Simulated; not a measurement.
# Phonon-limited resistivity of IrPt in the L11 ordering

Wanted: the electron–phonon coupling λ, α²F(ω) and the phonon-limited resistivity of IrPt in the L11 ordering, on meshes from cheap to dear.

Calculated with an electronic-structure code; DFT PBEsol, scalar-relativistic, plane waves, PAW.

The structure was built from a prototype and need not be the compound's stable phase.

## (1) Set-up

It takes space group R-3m (No. 166, trigonal). Conventional cell: a = 2.744 Å, b = 2.744 Å, c = 13.442 Å, α = 90.00°, β = 90.00°, γ = 120.00°. Nearest to Ir lie 6 Ir at 2.74 Å and 6 Pt at 2.74 Å. Pt has 6 Pt at 2.74 Å and 6 Ir at 2.74 Å nearest. Farther neighbours are not listed.

## (2) Relaxing cell and atoms

The structure is brought to rest under this functional.

input.yaml

```yaml
crystal:
  lattice:
    - [3.88041, 1.94021, 1.94021]
    - [1.94021, 3.88041, 1.94021]
    - [1.94021, 1.94021, 3.88041]
  atoms:
    - { symbol: Ir, position: [0.0, 0.0, 0.0] }
    - { symbol: Pt, position: [0.5, 0.5, 0.5] }
kpoints:
  mp_grid: { grid: [12, 12, 12] }
hamiltonian:
  xc: pbesol
scf:
  occupations: { method: gaussian, width: 0.1 }
output:
  forces: true
  stress: true
  eigenvalues: true
  write_density: true
  write_potential: true
  elf: true
  volumetric_format: npy
relax:
  adjacent_minimum: "off"
  f_tol: 0.005
  max_steps: 80
  cell: { stress_tol: 0.05 }
```

Run with:

```console
dft run input.yaml --threads 4 --pin off --max-ram 8192MiB --backend cpu --events-out ev --progress --plain --runs-dir out
```

Numbers of over 12 decimals in the logs are rounded to 6 here.

The program printed:

```text
basis.fft_grid_basis auto: the FFT boxes are laid along the combinations [[1, -1, 0], [0, 1, 0], [0, -1, 1]] of the cell's own vectors, 2.744, 4.753 and 2.744 Å long. The dense box has 20×32×20 points. Along the cell's own vectors, as sized, it would have 32×32×32, 2.56 times as many. Of the 12 symmetry operations that the crystal satisfies within crystal.symmetry.tolerance (time reversal apart; of a slab, those that [...]
Engine: dft, aarch64-unknown-linux-gnu
Pseudopotentials: kind: paw
Pseudopotential: Ir, paw, valence charge 17, recommended cutoff 420 eV (normal), Ir.paw
Pseudopotential: Pt, paw, valence charge 18, recommended cutoff 420 eV (normal), Pt.paw
Functional definition: PBEsol
  exchange = pbesol_x
  correlation = pbesol_c
Crystal: 2 atoms, lattice volume = 29.215 Å³
Basis set: ecut = 420 eV, 555 PW (Γ), FFT grids on a1−a2, a2, −a2+a3, exchange–correlation on 40×64×40 points (8 copies of the dense FFT grid, shifted against one another)
Bands: 22, of which v1, the nominal top of the filled ones, is band 18 counted from 1 (17 counted from 0)
Symmetry: 12 space group operations
Space group: R-3m (ITA 166), of the structure as read, at distance tolerance 3.1e-5 Å
k-points: 189 of 1728
Non-local potential: Ir, projectors of the file, l = 0: 3, l = 1: 2, l = 2: 2, l = 3: 1
Non-local potential: Pt, projectors of the file, l = 0: 3, l = 1: 2, l = 2: 2, l = 3: 1
PAW form: soft (Blöchl's): semilocal exchange-correlation on the pseudo side does not see the compensation charge
PAW frozen core: Ir, regenerated for the run's functional, and the local potential with it (the file was generated under x = pbe(κ = 0.804, μ = 0.219515), c = pbe(β = 0.066725))
PAW frozen core: Pt, regenerated for the run's functional, and the local potential with it (the file was generated under x = pbe(κ = 0.804, μ = 0.219515), c = pbe(β = 0.066725))
PAW one-centre angular grid: Ir, 590 points (default); XC on 64 Gauss nodes
PAW one-centre angular grid: Pt, 590 points (default); XC on 64 Gauss nodes
Initial density: superposition of atomic densities (neutral atoms: chi_scale 0, normalization atom), corrected by the library's trained network
Initial wavefunctions: pseudopotential atomic-orbital guess
Functional: x = pbesol(κ = 0.804, μ = 0.123457), c = pbesol(β = 0.046)
SCF iter   1: F=—  HF=-24182.688410 eV  |F-HF|=—  |Δ(HF+E_count)|=         —  Δρ=8.31e-3  dr2=1.15e-2  ethr=1.77e-3  ⟨swp⟩=5.0  Hψ=16170  notcnv=0
preconditioner: auto → Kerker (q_TF=auto, 2.812 Å⁻¹)  [metal: Δε(μ)=0.009 eV  Ē_g=9.531 eV  σ=0.100 eV  W_gap=0.05  n_scr=16 (ndim 8)  ℏωp=29.9 eV  f_vac=0.000  D(μ)=2.49/eV (n_scr^D=28)]
SCF iter   2: F=—  HF=-24182.687393 eV  |F-HF|=—  |Δ(HF+E_count)|=   1.02e-3  Δρ=4.13e-3  dr2=3.13e-3  ethr=3.28e-5  ⟨swp⟩=2.1  Hψ=6900  notcnv=0
SCF iter   3: F=—  HF=-24182.686662 eV  |F-HF|=—  |Δ(HF+E_count)|=   7.32e-4  Δρ=5.77e-4  dr2=1.58e-4  ethr=8.94e-6  ⟨swp⟩=2.0  Hψ=5748  notcnv=0
SCF iter   4: F=—  HF=-24182.686640 eV  |F-HF|=—  |Δ(HF+E_count)|=   2.21e-5  Δρ=1.15e-4  dr2=1.24e-5  ethr=4.52e-7  ⟨swp⟩=1.0  Hψ=4140  notcnv=0
SCF iter   5: F=—  HF=-24182.686635 eV  |F-HF|=—  |Δ(HF+E_count)|=   5.32e-6  Δρ=3.11e-5  dr2=1.86e-7  ethr=3.55e-8  ⟨swp⟩=1.1  Hψ=4118  notcnv=0
SCF iter   6: F=-24182.686634 eV  HF=-24182.686634 eV  |F-HF|=1.96e-9  |Δ(HF+E_count)|=   2.67e-8  Δρ=6.43e-6  dr2=7.16e-9  ethr=2.86e-10  ⟨swp⟩=8.7  Hψ=24893  notcnv=0
SCF 1 converged in 6 iterations: F = -24182.686634 eV  dr2 = 7.16e-9
  greatest PAW one-centre occupation: 1.000 electrons in one spin orbital (limit 2), on the Pt atom at site 1 (counted from 0), in its partial waves of l = 0
relax step   1: F+E_penalty+E_count = -24182.68663448 eV  Δ(F+E_penalty+E_count) = +0.000e0 eV  max|allowed force component| = 5.354e-28 eV/Å  Δτ_max = 0.0000 Å  P = -1.772 GPa  Ω = 29.215 Å³  (6 SCF iters, dr2 threshold 1.00e-7 eV, accepted)
Crystal: 2 atoms, lattice volume = 28.751 Å³
Basis set: ecut = 420 eV, 549 PW (Γ), FFT grids on a1−a2, a2, −a2+a3, exchange–correlation on 40×64×40 points (8 copies of the dense FFT grid, shifted against one another)
Initial density: handed on by an earlier stage of this run
Initial wavefunctions: those handed on with the density
iter 1 solved again at ethr=3.30e-5 eV; its pass at ethr=3.10e-3 eV (dr2=1.15e-2 eV) is discarded
SCF iter   1: F=—  HF=-24182.686793 eV  |F-HF|=—  |Δ(HF+E_count)|=         —  Δρ=5.02e-3  dr2=1.15e-2  ethr=3.30e-5  ⟨swp⟩=1.0  Hψ=23659  notcnv=0
preconditioner: auto → Kerker (q_TF=auto, 2.819 Å⁻¹)  [metal: Δε(μ)=0.017 eV  Ē_g=9.690 eV  σ=0.100 eV  W_gap=0.10  n_scr=14 (ndim 8)  ℏωp=30.2 eV  f_vac=0.000  D(μ)=2.37/eV (n_scr^D=28)]
SCF iter   2: F=—  HF=-24182.685868 eV  |F-HF|=—  |Δ(HF+E_count)|=   9.25e-4  Δρ=2.66e-3  dr2=3.66e-3  ethr=3.29e-5  ⟨swp⟩=1.0  Hψ=4158  notcnv=0
SCF iter   3: F=—  HF=-24182.685434 eV  |F-HF|=—  |Δ(HF+E_count)|=   4.34e-4  Δρ=3.88e-4  dr2=1.09e-4  ethr=1.05e-5  ⟨swp⟩=1.0  Hψ=4158  notcnv=0
SCF iter   4: F=—  HF=-24182.685413 eV  |F-HF|=—  |Δ(HF+E_count)|=   2.10e-5  Δρ=8.82e-5  dr2=4.51e-6  ethr=3.13e-7  ⟨swp⟩=1.0  Hψ=4159  notcnv=0
iter 5 did not close the SCF: its close was put off for the readings that it lacked (scf_convergence_deferred on its scf_iter line)
SCF iter   5: F=-24182.685412 eV  HF=-24182.685412 eV  |F-HF|=6.84e-8  |Δ(HF+E_count)|=   1.13e-6  Δρ=1.93e-5  dr2=1.21e-7  ethr=1.29e-8  ⟨swp⟩=1.4  Hψ=4502  notcnv=0
SCF iter   6: F=-24182.685412 eV  HF=-24182.685412 eV  |F-HF|=9.39e-10  |Δ(HF+E_count)|=   4.19e-8  Δρ=4.42e-6  dr2=3.28e-9  ethr=3.46e-10  ⟨swp⟩=5.4  Hψ=23479  notcnv=0
SCF 2 converged in 6 iterations: F = -24182.685412 eV  dr2 = 3.28e-9
relax step   2: F+E_penalty+E_count = -24182.68541209 eV  Δ(F+E_penalty+E_count) = +1.222e-3 eV  max|allowed force component| = 5.469e-28 eV/Å  Δτ_max = 0.0000 Å  P = +3.804 GPa  Ω = 28.751 Å³  energy of the carried Pulay correction = +2.087e-4 eV  (6 SCF iters, dr2 threshold 2.00e-7 eV, rejected (line search))
Crystal: 2 atoms, lattice volume = 29.165 Å³
iter 1 solved again at ethr=2.27e-5 eV; its pass at ethr=3.10e-3 eV (dr2=7.96e-3 eV) is discarded
SCF iter   1: F=—  HF=-24182.692873 eV  |F-HF|=—  |Δ(HF+E_count)|=         —  Δρ=3.45e-3  dr2=8.06e-3  ethr=2.27e-5  ⟨swp⟩=1.1  Hψ=20380  notcnv=0
preconditioner: auto → Kerker (q_TF=auto, 2.812 Å⁻¹)  [metal: Δε(μ)=0.012 eV  Ē_g=9.563 eV  σ=0.100 eV  W_gap=0.07  n_scr=14 (ndim 8)  ℏωp=30.0 eV  f_vac=0.000  D(μ)=2.37/eV (n_scr^D=28)]
SCF iter   2: F=—  HF=-24182.692311 eV  |F-HF|=—  |Δ(HF+E_count)|=   5.62e-4  Δρ=1.83e-3  dr2=2.60e-3  ethr=2.27e-5  ⟨swp⟩=1.0  Hψ=4158  notcnv=0
SCF iter   3: F=—  HF=-24182.692031 eV  |F-HF|=—  |Δ(HF+E_count)|=   2.80e-4  Δρ=2.89e-4  dr2=6.34e-5  ethr=7.43e-6  ⟨swp⟩=1.0  Hψ=4158  notcnv=0
SCF iter   4: F=—  HF=-24182.692013 eV  |F-HF|=—  |Δ(HF+E_count)|=   1.76e-5  Δρ=6.43e-5  dr2=2.62e-6  ethr=1.81e-7  ⟨swp⟩=1.3  Hψ=4661  notcnv=0
SCF iter   5: F=—  HF=-24182.692012 eV  |F-HF|=—  |Δ(HF+E_count)|=   1.72e-6  Δρ=1.66e-5  dr2=8.38e-8  ethr=7.49e-9  ⟨swp⟩=1.7  Hψ=4935  notcnv=0
SCF iter   6: F=—  HF=-24182.692012 eV  |F-HF|=—  |Δ(HF+E_count)|=   1.23e-8  Δρ=3.57e-6  dr2=2.72e-9  ethr=2.39e-10  ⟨swp⟩=2.2  Hψ=6190  notcnv=0
SCF iter   7: F=—  HF=-24182.692012 eV  |F-HF|=—  |Δ(HF+E_count)|=  2.18e-10  Δρ=4.91e-7  dr2=4.01e-11  ethr=7.78e-12  ⟨swp⟩=2.4  Hψ=5821  notcnv=0
SCF iter   8: F=-24182.692012 eV  HF=-24182.692012 eV  |F-HF|=1.09e-11  |Δ(HF+E_count)|=  3.64e-12  Δρ=1.18e-7  dr2=3.19e-12  ethr=1.00e-12  ⟨swp⟩=5.0  Hψ=16837  notcnv=0
SCF 3 converged in 8 iterations: F = -24182.692012 eV  dr2 = 3.19e-12
relax step   3: F+E_penalty+E_count = -24182.69201175 eV  Δ(F+E_penalty+E_count) = -5.377e-3 eV  max|allowed force component| = 3.198e-28 eV/Å  Δτ_max = 0.0000 Å  P = -1.213 GPa  Ω = 29.165 Å³  energy of the carried Pulay correction = +2.905e-5 eV  (8 SCF iters, accepted)
[...]
relax step   4: F+E_penalty+E_count = -24182.69245677 eV  Δ(F+E_penalty+E_count) = -4.450e-4 eV  max|allowed force component| = 2.272e-28 eV/Å  Δτ_max = 0.0000 Å  P = +0.564 GPa  Ω = 29.009 Å³  energy of the carried Pulay correction = +9.349e-5 eV  (6 SCF iters, dr2 threshold 2.00e-7 eV, accepted)
[...]
relax step   5: F+E_penalty+E_count = -24182.69252250 eV  Δ(F+E_penalty+E_count) = -6.573e-5 eV  max|allowed force component| = 1.262e-28 eV/Å  Δτ_max = 0.0000 Å  P = -0.007 GPa  Ω = 29.058 Å³  energy of the carried Pulay correction = +7.287e-5 eV  (6 SCF iters, dr2 threshold 2.00e-7 eV, accepted)
Initial wavefunctions: pseudopotential atomic-orbital guess (no wavefunctions were taken with the density)
iter 1 solved again at ethr=9.19e-9 eV; its pass at ethr=3.10e-3 eV (dr2=3.22e-6 eV) is discarded
SCF iter   1: F=—  HF=-24182.692453 eV  |F-HF|=—  |Δ(HF+E_count)|=         —  Δρ=1.06e-4  dr2=1.05e-7  ethr=9.19e-9  ⟨swp⟩=3.7  Hψ=28728  notcnv=0
preconditioner: auto → Kerker (q_TF=auto, 2.814 Å⁻¹)  [metal: Δε(μ)=0.009 eV  Ē_g=9.596 eV  σ=0.100 eV  W_gap=0.05  n_scr=14 (ndim 8)  ℏωp=30.0 eV  f_vac=0.000  D(μ)=2.41/eV (n_scr^D=28)]
SCF iter   2: F=—  HF=-24182.692452 eV  |F-HF|=—  |Δ(HF+E_count)|=   1.18e-6  Δρ=5.40e-5  dr2=2.54e-8  ethr=3.00e-10  ⟨swp⟩=1.1  Hψ=4247  notcnv=0
SCF iter   3: F=—  HF=-24182.692452 eV  |F-HF|=—  |Δ(HF+E_count)|=   4.16e-7  Δρ=2.00e-6  dr2=1.82e-10  ethr=7.25e-11  ⟨swp⟩=1.3  Hψ=5181  notcnv=0
iter 4 did not close the SCF: its close was put off for the readings that it lacked (scf_convergence_deferred on its scf_iter line)
SCF iter   4: F=-24182.692452 eV  HF=-24182.692452 eV  |F-HF|=1.46e-11  |Δ(HF+E_count)|=  4.00e-10  Δρ=1.57e-7  dr2=2.31e-12  ethr=1.00e-12  ⟨swp⟩=1.8  Hψ=6372  notcnv=0
iter 5 did not close the SCF: its close was put off for the readings that it lacked (scf_convergence_deferred on its scf_iter line)
SCF iter   5: F=-24182.692452 eV  HF=-24182.692452 eV  |F-HF|=3.64e-12  |Δ(HF+E_count)|=  7.28e-12  Δρ=1.99e-8  dr2=5.74e-14  ethr=1.00e-12  ⟨swp⟩=1.0  Hψ=4158  notcnv=0
iter 6 did not close the SCF: its close was put off for the readings that it lacked (scf_convergence_deferred on its scf_iter line)
SCF iter   6: F=-24182.692452 eV  HF=-24182.692452 eV  |F-HF|=3.64e-12  |Δ(HF+E_count)|=  3.64e-12  Δρ=4.49e-9  dr2=4.94e-15  ethr=1.00e-12  ⟨swp⟩=1.0  Hψ=4158  notcnv=0
iter 7 did not close the SCF: its close was put off for the readings that it lacked (scf_convergence_deferred on its scf_iter line)
SCF iter   7: F=-24182.692452 eV  HF=-24182.692452 eV  |F-HF|=0.00e0  |Δ(HF+E_count)|=  3.64e-12  Δρ=9.40e-10  dr2=1.83e-16  ethr=1.00e-12  ⟨swp⟩=1.0  Hψ=4158  notcnv=0
SCF iter   8: F=-24182.692452 eV  HF=-24182.692452 eV  |F-HF|=0.00e0  |Δ(HF+E_count)|=  3.64e-12  Δρ=2.15e-10  dr2=1.89e-17  ethr=1.00e-12  ⟨swp⟩=1.5  Hψ=9521  notcnv=0
SCF 6 converged in 8 iterations: F = -24182.692452 eV  dr2 = 1.89e-17
relax step   6: F+E_penalty+E_count = -24182.69245236 eV  Δ(F+E_penalty+E_count) = +7.014e-5 eV  max|allowed force component| = 2.030e-28 eV/Å  Δτ_max = 0.0000 Å  P = -0.004 GPa  Ω = 29.058 Å³  stress off target by 4.41e-3 GPa  SCF on the basis re-selected at this cell (its energy is not comparable with the rows above)  (8 SCF iters)
basis re-selected at this cell: Δ(F+E_penalty+E_count) = +7.014e-5 eV, ΔP = +0.003 GPa vs the last step (what re-selecting the basis moved, of the pressure what is left beyond the Pulay correction that the steps carried, after the strain that the cell walked since its last selection, with what the two solves' SCF thresholds leave and, on support functions, any second-order correction that the steps lacked; it is no m [...]
SCF converged after 8 iterations
Free energy (F): -24182.692452 eV
Harris-Foulkes:  -24182.692452 eV  (|F-HF|=0.00e0)
Internal energy: -24182.680381 eV  (E = F + TS)
E sigma→0 (E₀):  -24182.686417 eV
Entropy (-TS):   -0.012072 eV (-6.036 meV/atom)
Fermi energy:    24.621923 eV
--- Per-component energies (eV) ---
  E_band       = -212.019469
  E_kinetic    = 1261.672156
  E_local      = -2515.606971  (includes V_loc(G=0)·N_el)
  E_nonlocal   = 278.419335
  E_hartree    = 945.760588
  E_xc         = -527.198417
  E_vxc        = -602.582141  (∫ρ·V_xc dr)
  E_paw        = -18404.966746  (= ΣΔE_a)
  E_vpaw       = -525.443268  (= ΣTr[D̂ρ^β])
  E_aug_tail   = 0.000244  (compensation charges beyond the density's cutoff)
  E_ewald      = -5221.312836
  E_core_change = 0.552266  (= ΣΔE_core)
  E_smearing   = -0.012072  (= −TS)
  E_closure    = -0.000000  (closes the sum)
  Σ components = -24182.692452   (vs F -24182.692452, Δ=0.00e0)
--- Forces (eV/Å), atoms counted from 1 ---
  atom   1  Ir     0.00000000    -0.00000000     0.00000000
  atom   2  Pt    -0.00000000     0.00000000    -0.00000000
  max |Σ_I F_I| component: 4.02e-28 eV/Å
--- Stress (GPa, compression-positive) ---
       -0.003796       0.000619       0.000619
        0.000619      -0.003796       0.000619
        0.000619       0.000619      -0.003796
  P = ⅓ Tr σ = -0.0038 GPa (-0.038 kbar)
--- Band table (eV; the first three rows and the last of 189) ---
  k-point 0: bands = [... 14 lower, 20.8176, 23.1416, 23.1416, 23.9955, 25.1938, 25.1938, 31.3612, 38.1385]
  k-point 1: bands = [... 14 lower, 20.9313, 22.8007, 23.1304, 23.2021, 25.0820, 26.4454, 31.3051, 38.6097]
  k-point 2: bands = [... 14 lower, 21.3206, 21.7464, 22.6491, 23.4327, 24.7853, 28.0632, 31.4124, 39.3333]
  k-point 188: bands = [... 14 lower, 21.5196, 21.5196, 22.6893, 22.6893, 23.8141, 23.8141, 37.9711, 38.3822]
--- Relaxed structure (5 steps of the walk, 4 accepted, 1 SCFs on fresh bases) ---
  F+E_penalty+E_count = -24182.69245236 eV   max|allowed force component| = 2.030e-28 eV/Å   (the final SCF, on the basis selected at the relaxed cell)
  cell:  # Å, volume = 29.0585 Å³
    - [3.854885, 1.908760, 1.908760]
    - [1.908760, 3.854885, 1.908760]
    - [1.908760, 1.908760, 3.854885]
  atoms:
    - { symbol: Ir, position: [0, 0, 0] }
    - { symbol: Pt, position: [0.500000, 0.500000, 0.500000] }
```

Run time: 18 s. Hardware: 4 threads of Arm Neoverse N1, shared host; peak memory 0.43 GiB; 69 s of CPU time.

Relaxation path:

| step | energy less that of the first step (eV) | largest force component (eV/Å) | pressure (GPa) | volume (Å³) |
| --- | --- | --- | --- | --- |
| 1 | 0.0000 | 0.0000 | -1.77 | 29.21 |
| 2 | 0.0012 | 0.0000 | 3.80 | 28.75 |
| 3 | -0.0054 | 0.0000 | -1.21 | 29.17 |
| 4 | -0.0058 | 0.0000 | 0.56 | 29.01 |
| 5 | -0.0059 | 0.0000 | -0.01 | 29.06 |
| 6* | -0.0058 | 0.0000 | 0.00 | 29.06 |

Relaxation steps marked * repeat the geometry before them on a plane-wave basis chosen anew for their cell, so energy and pressure can jump there. Relaxation step 2 was tried and not accepted.

Forces are held to the 12 operations that the run works with; a distortion that breaks them can't arise in this run.

| conventional cell, symmetrised | before | after | change |
| --- | --- | --- | --- |
| a (Å) | 2.744 | 2.752 | +0.3 % |
| b (Å) | 2.744 | 2.752 | +0.3 % |
| c (Å) | 13.442 | 13.289 | -1.1 % |
| volume (Å³/atom) | 14.61 | 14.53 | -0.5 % |

Final coordinates:

```
Ir Pt
1.0
     3.85489    1.90876    1.90876
     1.90876    3.85489    1.90876
     1.90876    1.90876    3.85489
Ir Pt
1 1
Direct
  0.00000 0.00000 0.00000
  0.50000 0.50000 0.50000
```

This step gave:

* pressure: -0.003796 GPa
* volume per atom: 14.53 Å³
* metallic on mesh: yes
* gap on the k-mesh: 0 eV

Electrostatic potential energy in the ac plane of the conventional cell at fractional y = 0.333, with atoms of Ir and Pt within 0.2 Å of it. With pseudopotentials it is smooth inside the atoms' cores, unlike the true potential.

Ten even steps from '_' (-48 eV) to '@' (27 eV), each cell a mean:
```
##******##%%%%@@@@@@@@@@@@%%
@@@@@@@@@@@@@@@@@@@@@@@@@@@@
@@@@@@@@@@%%##++======++**%%
##@@@@@@%%**--__________..==
%%@@@@@@%%**==..______..::++
@@@@@@@@@@@@%%##******##%%%%
@@%%%%%%%%@@@@@@@@@@@@@@@@@@
##**++++**##%%@@@@@@@@@@@@%%
##******##%%@@@@@@@@@@@@@@%%
@@@@@@@@@@@@@@@@@@@@@@@@@@@@
@@%%%%%%%%@@@@@@@@@@@@@@@@@@
##**++++**##%%@@@@@@@@@@@@%%
##******##%%@@@@@@@@@@@@@@%%
@@@@@@@@@@@@@@@@@@@@@@@@@@@@
@@@@@@@@@@%%##**++====++**%%
##@@@@@@%%**--..________::==
%%@@@@@@%%**==::..____..--++
@@@@@@@@@@@@%%##******##%%%%
@@%%%%%%@@@@@@@@@@@@@@@@@@@@
##**++++**##%%@@@@@@@@@@@@%%
##******##%%@@@@@@@@@@@@@@%%
@@@@@@@@@@@@@@@@@@@@@@@@@@@@
@@%%%%%%%%@@@@@@@@@@@@@@@@@@
##**++++**##%%@@@@@@@@@@@@%%
```
Columns run along a (2.8 Å; values clipped at the 3rd and 97th percentile), rows up along c (13.3 Å), edges of the conventional cell, whose origin can differ from the input's. Atoms in or near the plane, at fractional coordinates: Ir at (0.67, 0.33), Pt at (0.67, 0.83).

Valence density in the ac plane of the conventional cell at fractional y = 0.333, with atoms of Ir and Pt within 0.2 Å of it. It is the smooth field of the valence electrons, not physical close to the nuclei.

Ten steps, logarithmic in the rise over the least value, from '0' (0 e/Å³) to '9' (11 e/Å³), each cell a mean:
```
45554332111223
22222222222222
22112346677654
43224579999986
42223578999876
21112234555543
33333222212222
45555432211223
45554332111223
22332210000011
33333221000012
55655432111223
45554432111223
22222222222222
22112346677654
43224578999986
42223578999876
21112234555543
33333222111222
55665432111223
45554432111123
22332210000011
33333221000112
45555432111223
```
Columns run along a (2.8 Å), rows up along c (13.3 Å), edges of the conventional cell, whose origin can differ from the input's. Atoms in or near the plane, at fractional coordinates: Ir at (0.67, 0.33), Pt at (0.67, 0.83).

ELF in the ac plane of the conventional cell at fractional y = 0.333, with atoms of Ir and Pt within 0.2 Å of it. It is the smooth field of the valence electrons, not physical close to the nuclei.

Ten even steps from '_' (0.15) to '@' (0.67), each cell a mean:
```
--==++==--::::::::::::::::::
::::::::::::::::::::::::::::
::::....::::--++++****++==--
--::::::--++##@@@@@@@@@@%%**
--::::::::==**%%@@@@@@%%##++
::::..::::::----======----::
::::::::::::::::::::::::::::
--++++++==--::::::::::::::::
----====----::::::::::::::::
::::::::::::....________....
::::--::::::..__________..::
====++====--::..........::--
--==++==--::::::::::::::::::
::::::::::::::::::::::::::::
::::::::::::==++******++==--
----------++%%@@%%**##@@@@**
--::--::::==##%%%%##%%@@%%++
::::::::::::----========--::
::::::::::::::::::::::::::::
--++++++==--::::........::::
----====----::............::
::::::::::::..__________....
::::::::::::......____....::
====++====--::::::::::::::--
```
Columns run along a (2.8 Å), rows up along c (13.3 Å), edges of the conventional cell, whose origin can differ from the input's. Atoms in or near the plane, at fractional coordinates: Ir at (0.67, 0.33), Pt at (0.67, 0.83).

The largest force is now zero by symmetry and the largest stress component 0.0038 GPa.

(Part 1 of 4 ends here.)

[Logs are printed without paths, hosts, clocks, repeated set-up lines and the standing remarks that a program may print on its own settings, such as how far it seeks lower states.]

[Hosts, paths, dates, database ids (printed as entryN), source tags and the programs' standing remarks are cut or masked in the printed files.]
